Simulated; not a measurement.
# Calculated records

```
Pd(100) + 4 layers Ir(100) / 5.0 Å vacuum / Pd(100) under bias
1.0
     2.75050    0.00000    0.00000
     0.00000    2.75050    0.00000
     0.00000    0.00000   73.19601
Pd Ir
26 4
Direct
  0.00000 0.00000 0.09563
  0.50000 0.50000 0.12220
  0.00000 0.00000 0.14878
  0.50000 0.50000 0.17535
  0.00000 0.00000 0.20192
  0.50000 0.50000 0.22849
  0.00000 0.00000 0.25506
  0.50000 0.50000 0.28163
  0.00000 0.00000 0.30820
  0.50000 0.50000 0.33477
  0.00000 0.00000 0.36134
  0.50000 0.50000 0.38792
  0.00000 0.00000 0.41449
  0.00000 0.00000 0.58551
  0.50000 0.50000 0.61208
  0.00000 0.00000 0.63866
  0.50000 0.50000 0.66523
  0.00000 0.00000 0.69180
  0.50000 0.50000 0.71837
  0.00000 0.00000 0.74494
  0.50000 0.50000 0.77151
  0.00000 0.00000 0.79808
  0.50000 0.50000 0.82465
  0.00000 0.00000 0.85122
  0.50000 0.50000 0.87780
  0.00000 0.00000 0.90437
  0.50000 0.50000 0.44055
  0.00000 0.00000 0.46610
  0.50000 0.50000 0.49165
  0.00000 0.00000 0.51720
# method: plane-wave DFT, PBE, PAW files; density and current solved under bias between two reservoirs (Landauer), atoms on ideal sites; PAW set soft_1 (and 1 further level or step)
# program: unnamed code
# settings of one run: cutoff 420 eV, 7×7×1 k-mesh, Fermi-Dirac occupations, smearing width 0.1 eV, lead face Pd(100), overlayer Ir(100), overlayer layers 4, gap 5 A, plane to plane, PAW set soft 1
# cost: 1 run, 46 min in all on 4 threads of Arm Neoverse V1, shared host (the runs of this entry)
# notes: The program’s warnings: xc potential rough in thin density. Spin-orbit coupling is left out, which matters for Ir.
# conductance at 0 V: 5.6e13 S/m²
# current density at -1 V: -5.41e13 A/m²
# current density at -0.5 V: -2.41e13 A/m²
# current density at 0.5 V: 3.77e13 A/m²
# current density at 1 V: 8.27e13 A/m²
# voltage drop at 1 V: 0.978 V
```

[Logs are printed without paths, hosts, clocks, repeated set-up lines and the standing remarks that a program may print on its own settings, such as how far it seeks lower states.]

[Hosts, paths, dates, database ids (printed as entryN), source tags and the programs' standing remarks are cut or masked in the printed files.]
